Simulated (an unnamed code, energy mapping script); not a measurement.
## Spin model of CrBr2 in a distorted CdI2 structure from collinear orders (strain along z +3 %)

Wanted: the magnetic order of CrBr2 in a distorted CdI2 structure, its couplings and an estimate of its ordering temperature, by PBE+U (4.55 eV).

Calculated with the unnamed code; PBE with U = 4.55 eV on Cr d, ortho-atomic projectors; plane waves, U on orthogonalised atomic orbitals unless named otherwise, collinear spin, no spin–orbit coupling.

Report form: the programs' logs are mostly left out.

## 1. The structure

The structure is monoclinic, space group C2/m (No. 12). Conventional cell: a = 6.495 Å, b = 3.983 Å, c = 6.341 Å, α = 90.00°, β = 91.89°, γ = 90.00°. Nearest to Cr lie 6 Br at 2.58 to 2.79 Å. Br has 3 Cr at 2.58 to 2.79 Å nearest. CdI2 prototype, lattice guessed from radii. Farther neighbours and most contacts between anions are not listed.

Structure file:

```cif
data_structure
_symmetry_space_group_name_H-M 'C2/m'
_symmetry_Int_Tables_number 12
_cell_length_a 6.4949
_cell_length_b 3.9825
_cell_length_c 6.3408
_cell_angle_alpha 90.000
_cell_angle_beta 91.893
_cell_angle_gamma 90.000
_cell_volume 163.92
loop_
_atom_site_label
_atom_site_type_symbol
_atom_site_symmetry_multiplicity
_atom_site_Wyckoff_symbol
_atom_site_fract_x
_atom_site_fract_y
_atom_site_fract_z
_atom_site_occupancy
Cr1 Cr 2 a 0.00000 0.00000 0.00000 1
Br1 Br 4 i 0.32434 0.00000 0.24549 1
```

This cell was built for the study (CdI2 prototype, lattice guessed from radii), not taken from an experiment; the compound need not form in this structure.

The parent cell was relaxed beforehand in the unnamed code under PBE with U = 4.02 eV on Cr d, ortho-atomic projectors, D3(BJ) dispersion, from parallel moments.

This cell differs from the relaxed one by: strain along z +3 %. Atoms follow the cell and are not relaxed.

The U corrects the self-interaction that lets semilocal functionals spread d and f electrons too far. Its value here is typed, not computed.

## 2. One set of occupation matrices for all orders

A corrected shell can settle in several orbital fillings. One parallel run, with an occupation width a fifth wider than the orders use, therefore is to supply the occupation matrices. All orders start from them.

input.yaml reads:

```yaml
crystal:
  lattice:
    - [3.80759586, -0.100960435, 0.0550911671]
    - [-1.991282667, 3.448942757, 0.0]
    - [0.088252738, 0.050953628, 6.3399978516]
  atoms:
    - { symbol: Cr, position: [0.0, 0.0, 0.0], spin: 3.0 }
    - { symbol: Br, position: [0.351325342, 0.675662671, 0.245491848] }
    - { symbol: Br, position: [0.648674658, 0.324337329, 0.754508152] }
magnetization:
  spin_polarized: true
kpoints:
  mp_grid: { grid: [8, 8, 4] }
hamiltonian:
  xc: pbe
  hubbard:
    sites: [{ species: Cr, l: d, u_eff: 4.55 }]
    projectors: ortho-atomic
scf:
  occupations: { method: fermi_dirac, width: 0.036 }
output:
  eigenvalues: true
```

Launch:

```sh
$ dft run input.yaml --threads 4 --pin off --max-ram 8192MiB --backend cpu --events-out ev --progress --plain --runs-dir out
```

Run time: 34 s. Hardware: 4 threads of Arm Neoverse V1, shared host; peak memory 1.1 GiB.

This step gave:

```yaml
final_state: ferromagnetic
electrons_in_the_corrected_shells: 4.579 e
largest_moment: 3.636 μB
```

## 3. Run 1 (parallel; cell A, 6 atoms)

Each cell gets its own parallel run on the same mesh, so that most of the mesh error cancels in the differences.

input.yaml reads:

```yaml
crystal:
  lattice:
    - [1.991282667, -3.448942757, 0.0]
    - [0.088252738, 0.050953628, 6.3399978516]
    - [-5.623909053, -3.247021887, -0.1101823342]
  atoms:
    - { symbol: Cr, position: [0.5, 0.0, 0.5], spin: 3.0 }
    - { symbol: Cr, position: [0.0, 0.0, 0.0], spin: 3.0 }
    - { symbol: Br, position: [0.0, 0.245491848, 0.324337329] }
    - { symbol: Br, position: [0.5, 0.245491848, 0.824337329] }
    - { symbol: Br, position: [0.5, 0.754508152, 0.175662671] }
    - { symbol: Br, position: [0.0, 0.754508152, 0.675662671] }
magnetization:
  spin_polarized: true
kpoints:
  mp_grid: { grid: [7, 4, 4] }
hamiltonian:
  xc: pbe
  hubbard:
    sites:
      - { species: Cr, l: d, u_eff: 4.55 }
      - { site: 0, l: d, u_eff: 4.55, starting_ns: [{ spin: up, occupation_matrix: cr1_major }, { spin: down, occupation_matrix: cr1_minor }] }
      - { site: 1, l: d, u_eff: 4.55, starting_ns: [{ spin: up, occupation_matrix: cr1_major }, { spin: down, occupation_matrix: cr1_minor }] }
    projectors: ortho-atomic
    occupation_matrices:
      cr1_major:
        matrix:
          - [0.994, -0.012, -0.007, -0.005, -0.008]
          - [-0.012, 0.642, -0.203, -0.137, -0.238]
          - [-0.007, -0.203, 0.876, -0.08, -0.137]
          - [-0.005, -0.137, -0.08, 0.942, -0.093]
          - [-0.008, -0.238, -0.137, -0.093, 0.835]
      cr1_minor:
        matrix:
          - [0.025, 0.005, 0.003, -0.001, -0.002]
          - [0.005, 0.089, 0.018, 0.013, 0.047]
          - [0.003, 0.018, 0.069, 0.031, 0.013]
          - [-0.001, 0.013, 0.031, 0.05, 0.006]
          - [-0.002, 0.047, 0.013, 0.006, 0.057]
scf:
  occupations: { method: fermi_dirac, width: 0.03 }
output:
  eigenvalues: true
```

The job ended after 30 s (4 threads; peak memory 0.9 GiB; 1.8 min of CPU time).

Spin moment in the sphere by atom:

```csv
atom,spin moment in the sphere (μB)
Cr1,3.64
Cr2,3.64
Br3,-0.05
Br4,-0.05
Br5,-0.05
Br6,-0.05
```

The run ends ferromagnetic.

## 4. Order 2: compensated +−, cell A of 6 atoms

This order reverses 4 of the 4 neighbours at 3.81 Å, 0 of the 2 neighbours at 3.98 Å and 0 of the 2 neighbours at 6.34 Å, counted for an average magnetic atom.

Changes to input.yaml since step 3:

```diff
@@ -7,3 +7,3 @@
     - { symbol: Cr, position: [0.5, 0.0, 0.5], spin: 3.0 }
-    - { symbol: Cr, position: [0.0, 0.0, 0.0], spin: 3.0 }
+    - { symbol: Cr, position: [0.0, 0.0, 0.0], spin: -3.0 }
     - { symbol: Br, position: [0.0, 0.245491848, 0.324337329] }
@@ -22,3 +22,3 @@
       - { site: 0, l: d, u_eff: 4.55, starting_ns: [{ spin: up, occupation_matrix: cr1_major }, { spin: down, occupation_matrix: cr1_minor }] }
-      - { site: 1, l: d, u_eff: 4.55, starting_ns: [{ spin: up, occupation_matrix: cr1_major }, { spin: down, occupation_matrix: cr1_minor }] }
+      - { site: 1, l: d, u_eff: 4.55, starting_ns: [{ spin: up, occupation_matrix: cr1_minor }, { spin: down, occupation_matrix: cr1_major }] }
     projectors: ortho-atomic
```

Run time: 32 s. Hardware: 4 threads; peak memory 0.92 GiB.

Spin moment in the sphere by atom:

```csv
atom,spin moment in the sphere (μB)
Cr1,3.62
Cr2,-3.62
Br3,0.02
Br4,-0.02
Br5,-0.02
Br6,0.02
```

The run ends antiferromagnetic, 7.01 meV a magnetic atom below the parallel order of its cell.

## 5. Parallel start in cell B (6 atoms)

The parallel order again, as the reference for this cell.

This run holds the same structure in another cell (a 3.983 → 3.809 Å, c 6.495 → 6.799 Å, α 91.9 → 90.9°, β 90.0 → 93.0°, γ 90.0 → 91.6°).

input.yaml reads:

```yaml
crystal:
  lattice:
    - [3.80759586, -0.100960435, 0.0550911671]
    - [-0.088252738, -0.050953628, -6.3399978516]
    - [-0.174969474, 6.796925079, 0.0550911671]
  atoms:
    - { symbol: Cr, position: [0.0, 0.0, 0.0], spin: 3.0 }
    - { symbol: Cr, position: [0.5, 0.0, 0.5], spin: 3.0 }
    - { symbol: Br, position: [0.013494006, 0.754508152, 0.337831336] }
    - { symbol: Br, position: [0.513494006, 0.754508152, 0.837831336] }
    - { symbol: Br, position: [0.486505994, 0.245491848, 0.162168664] }
    - { symbol: Br, position: [0.986505994, 0.245491848, 0.662168664] }
magnetization:
  spin_polarized: true
kpoints:
  mp_grid: { grid: [7, 4, 4] }
hamiltonian:
  xc: pbe
  hubbard:
    sites:
      - { species: Cr, l: d, u_eff: 4.55 }
      - { site: 0, l: d, u_eff: 4.55, starting_ns: [{ spin: up, occupation_matrix: cr1_major }, { spin: down, occupation_matrix: cr1_minor }] }
      - { site: 1, l: d, u_eff: 4.55, starting_ns: [{ spin: up, occupation_matrix: cr1_major }, { spin: down, occupation_matrix: cr1_minor }] }
    projectors: ortho-atomic
    occupation_matrices:
      cr1_major:
        matrix:
          - [0.994, -0.012, -0.007, -0.005, -0.008]
          - [-0.012, 0.642, -0.203, -0.137, -0.238]
          - [-0.007, -0.203, 0.876, -0.08, -0.137]
          - [-0.005, -0.137, -0.08, 0.942, -0.093]
          - [-0.008, -0.238, -0.137, -0.093, 0.835]
      cr1_minor:
        matrix:
          - [0.025, 0.005, 0.003, -0.001, -0.002]
          - [0.005, 0.089, 0.018, 0.013, 0.047]
          - [0.003, 0.018, 0.069, 0.031, 0.013]
          - [-0.001, 0.013, 0.031, 0.05, 0.006]
          - [-0.002, 0.047, 0.013, 0.006, 0.057]
scf:
  occupations: { method: fermi_dirac, width: 0.03 }
output:
  eigenvalues: true
```

The job ended after 31 s (4 threads; peak memory 0.9 GiB; 1.8 min of CPU time).

The run ends ferromagnetic. For each magnetic atom its energy differs from the parallel run of the first cell by 0.00 meV, an error that one common reference would have brought in.

## 6. Compensated +− start in cell B (6 atoms)

This order reverses 2 of the 4 neighbours at 3.81 Å, 2 of the 2 neighbours at 3.98 Å and 0 of the 2 neighbours at 6.34 Å, counted for an average magnetic atom.

Changes to input.yaml since step 5:

```diff
@@ -7,3 +7,3 @@
     - { symbol: Cr, position: [0.0, 0.0, 0.0], spin: 3.0 }
-    - { symbol: Cr, position: [0.5, 0.0, 0.5], spin: 3.0 }
+    - { symbol: Cr, position: [0.5, 0.0, 0.5], spin: -3.0 }
     - { symbol: Br, position: [0.013494006, 0.754508152, 0.337831336] }
@@ -22,3 +22,3 @@
       - { site: 0, l: d, u_eff: 4.55, starting_ns: [{ spin: up, occupation_matrix: cr1_major }, { spin: down, occupation_matrix: cr1_minor }] }
-      - { site: 1, l: d, u_eff: 4.55, starting_ns: [{ spin: up, occupation_matrix: cr1_major }, { spin: down, occupation_matrix: cr1_minor }] }
+      - { site: 1, l: d, u_eff: 4.55, starting_ns: [{ spin: up, occupation_matrix: cr1_minor }, { spin: down, occupation_matrix: cr1_major }] }
     projectors: ortho-atomic
```

Elapsed: 28 s, on 4 threads; peak memory 0.93 GiB; 1.8 min of CPU time.

The run ends antiferromagnetic, 2.11 meV a magnetic atom above the parallel order of its cell.

## 7. Parallel start in cell C (6 atoms)

A new cell needs its own zero of energy.

This run holds the same structure in another cell (a 3.809 → 3.983 Å, b 6.341 → 6.495 Å, c 6.799 → 7.305 Å, α 90.9 → 114.6°, β 93.0 → 105.8°, γ 91.6 → 90.0°).

input.yaml reads:

```yaml
crystal:
  lattice:
    - [1.991282667, -3.448942757, 0.0]
    - [5.623909053, 3.247021887, 0.1101823342]
    - [-3.719343122, 0.151914063, 6.2849066845]
  atoms:
    - { symbol: Cr, position: [0.0, 0.0, 0.0], spin: 3.0 }
    - { symbol: Cr, position: [0.5, 0.5, 0.0], spin: 3.0 }
    - { symbol: Br, position: [0.622745924, 0.298408595, 0.245491848] }
    - { symbol: Br, position: [0.122745924, 0.798408595, 0.245491848] }
    - { symbol: Br, position: [0.377254076, 0.701591405, 0.754508152] }
    - { symbol: Br, position: [0.877254076, 0.201591405, 0.754508152] }
magnetization:
  spin_polarized: true
kpoints:
  mp_grid: { grid: [7, 5, 7] }
hamiltonian:
  xc: pbe
  hubbard:
    sites:
      - { species: Cr, l: d, u_eff: 4.55 }
      - { site: 0, l: d, u_eff: 4.55, starting_ns: [{ spin: up, occupation_matrix: cr1_major }, { spin: down, occupation_matrix: cr1_minor }] }
      - { site: 1, l: d, u_eff: 4.55, starting_ns: [{ spin: up, occupation_matrix: cr1_major }, { spin: down, occupation_matrix: cr1_minor }] }
    projectors: ortho-atomic
    occupation_matrices:
      cr1_major:
        matrix:
          - [0.994, -0.012, -0.007, -0.005, -0.008]
          - [-0.012, 0.642, -0.203, -0.137, -0.238]
          - [-0.007, -0.203, 0.876, -0.08, -0.137]
          - [-0.005, -0.137, -0.08, 0.942, -0.093]
          - [-0.008, -0.238, -0.137, -0.093, 0.835]
      cr1_minor:
        matrix:
          - [0.025, 0.005, 0.003, -0.001, -0.002]
          - [0.005, 0.089, 0.018, 0.013, 0.047]
          - [0.003, 0.018, 0.069, 0.031, 0.013]
          - [-0.001, 0.013, 0.031, 0.05, 0.006]
          - [-0.002, 0.047, 0.013, 0.006, 0.057]
scf:
  occupations: { method: fermi_dirac, width: 0.03 }
output:
  eigenvalues: true
```

Wall time 63 s (4 threads); peak memory 1.4 GiB.

The run ends ferromagnetic. For each magnetic atom its energy differs from the parallel run of the first cell by 0.06 meV, an error that one common reference would have brought in.

## 8. Order 6: compensated +−, cell C of 6 atoms

This order reverses 4 of the 4 neighbours at 3.81 Å, 0 of the 2 neighbours at 3.98 Å and 2 of the 2 neighbours at 6.34 Å, counted for an average magnetic atom.

Changes to input.yaml since step 7:

```diff
@@ -7,3 +7,3 @@
     - { symbol: Cr, position: [0.0, 0.0, 0.0], spin: 3.0 }
-    - { symbol: Cr, position: [0.5, 0.5, 0.0], spin: 3.0 }
+    - { symbol: Cr, position: [0.5, 0.5, 0.0], spin: -3.0 }
     - { symbol: Br, position: [0.622745924, 0.298408595, 0.245491848] }
@@ -22,3 +22,3 @@
       - { site: 0, l: d, u_eff: 4.55, starting_ns: [{ spin: up, occupation_matrix: cr1_major }, { spin: down, occupation_matrix: cr1_minor }] }
-      - { site: 1, l: d, u_eff: 4.55, starting_ns: [{ spin: up, occupation_matrix: cr1_major }, { spin: down, occupation_matrix: cr1_minor }] }
+      - { site: 1, l: d, u_eff: 4.55, starting_ns: [{ spin: up, occupation_matrix: cr1_minor }, { spin: down, occupation_matrix: cr1_major }] }
     projectors: ortho-atomic
```

Wall time 54 s (4 threads); peak memory 1.4 GiB.

The run ends antiferromagnetic, 7.77 meV a magnetic atom below the parallel order of its cell.

## 9. Run 7 (parallel; cell D, 6 atoms)

This run holds the same structure in another cell (a 3.983 → 3.809 Å, b 6.495 → 3.809 Å, c 7.305 → 12.682 Å, α 114.6 → 88.4°, β 105.8 → 88.4°, γ 90.0 → 63.0°).

input.yaml reads:

```yaml
crystal:
  lattice:
    - [3.80759586, -0.100960435, 0.0550911671]
    - [1.816313193, 3.347982322, 0.0550911671]
    - [0.176505476, 0.101907256, 12.6799957032]
  atoms:
    - { symbol: Cr, position: [0.0, 0.0, 0.0], spin: 3.0 }
    - { symbol: Cr, position: [0.0, 0.0, 0.5], spin: 3.0 }
    - { symbol: Br, position: [0.675662671, 0.675662671, 0.122745924] }
    - { symbol: Br, position: [0.675662671, 0.675662671, 0.622745924] }
    - { symbol: Br, position: [0.324337329, 0.324337329, 0.377254076] }
    - { symbol: Br, position: [0.324337329, 0.324337329, 0.877254076] }
magnetization:
  spin_polarized: true
kpoints:
  mp_grid: { grid: [8, 8, 2] }
hamiltonian:
  xc: pbe
  hubbard:
    sites:
      - { species: Cr, l: d, u_eff: 4.55 }
      - { site: 0, l: d, u_eff: 4.55, starting_ns: [{ spin: up, occupation_matrix: cr1_major }, { spin: down, occupation_matrix: cr1_minor }] }
      - { site: 1, l: d, u_eff: 4.55, starting_ns: [{ spin: up, occupation_matrix: cr1_major }, { spin: down, occupation_matrix: cr1_minor }] }
    projectors: ortho-atomic
    occupation_matrices:
      cr1_major:
        matrix:
          - [0.994, -0.012, -0.007, -0.005, -0.008]
          - [-0.012, 0.642, -0.203, -0.137, -0.238]
          - [-0.007, -0.203, 0.876, -0.08, -0.137]
          - [-0.005, -0.137, -0.08, 0.942, -0.093]
          - [-0.008, -0.238, -0.137, -0.093, 0.835]
      cr1_minor:
        matrix:
          - [0.025, 0.005, 0.003, -0.001, -0.002]
          - [0.005, 0.089, 0.018, 0.013, 0.047]
          - [0.003, 0.018, 0.069, 0.031, 0.013]
          - [-0.001, 0.013, 0.031, 0.05, 0.006]
          - [-0.002, 0.047, 0.013, 0.006, 0.057]
scf:
  occupations: { method: fermi_dirac, width: 0.03 }
output:
  eigenvalues: true
```

The job ended after 31 s (4 threads; peak memory 0.98 GiB).

The run ends ferromagnetic. For each magnetic atom its energy differs from the parallel run of the first cell by 0.02 meV, an error that one common reference would have brought in.

## 10. Compensated +− start in cell D (6 atoms)

This order reverses 0 of the 4 neighbours at 3.81 Å, 0 of the 2 neighbours at 3.98 Å and 2 of the 2 neighbours at 6.34 Å, counted for an average magnetic atom.

Changes to input.yaml since step 9:

```diff
@@ -7,3 +7,3 @@
     - { symbol: Cr, position: [0.0, 0.0, 0.0], spin: 3.0 }
-    - { symbol: Cr, position: [0.0, 0.0, 0.5], spin: 3.0 }
+    - { symbol: Cr, position: [0.0, 0.0, 0.5], spin: -3.0 }
     - { symbol: Br, position: [0.675662671, 0.675662671, 0.122745924] }
@@ -22,3 +22,3 @@
       - { site: 0, l: d, u_eff: 4.55, starting_ns: [{ spin: up, occupation_matrix: cr1_major }, { spin: down, occupation_matrix: cr1_minor }] }
-      - { site: 1, l: d, u_eff: 4.55, starting_ns: [{ spin: up, occupation_matrix: cr1_major }, { spin: down, occupation_matrix: cr1_minor }] }
+      - { site: 1, l: d, u_eff: 4.55, starting_ns: [{ spin: up, occupation_matrix: cr1_minor }, { spin: down, occupation_matrix: cr1_major }] }
     projectors: ortho-atomic
```

Run time: 22 s. Hardware: 4 threads; peak memory 0.95 GiB; 67 s of CPU time.

The run ends antiferromagnetic, 0.51 meV a magnetic atom above the parallel order of its cell.

(Part 1 of 2 ends here.)

[Logs and program files are shortened in this print: banners, set-up blocks, solver, clock and traceback lines can be left out without a mark of their own.]

[Logs are printed without paths, hosts, clocks, repeated set-up lines and the standing remarks that a program may print on its own settings, such as how far it seeks lower states.]

[Hosts, paths, dates, database ids (printed as entryN), source tags and the programs' standing remarks are cut or masked in the printed files.]

[Where a cell is said to come from a database of computed structures, the database is the Materials Project.]
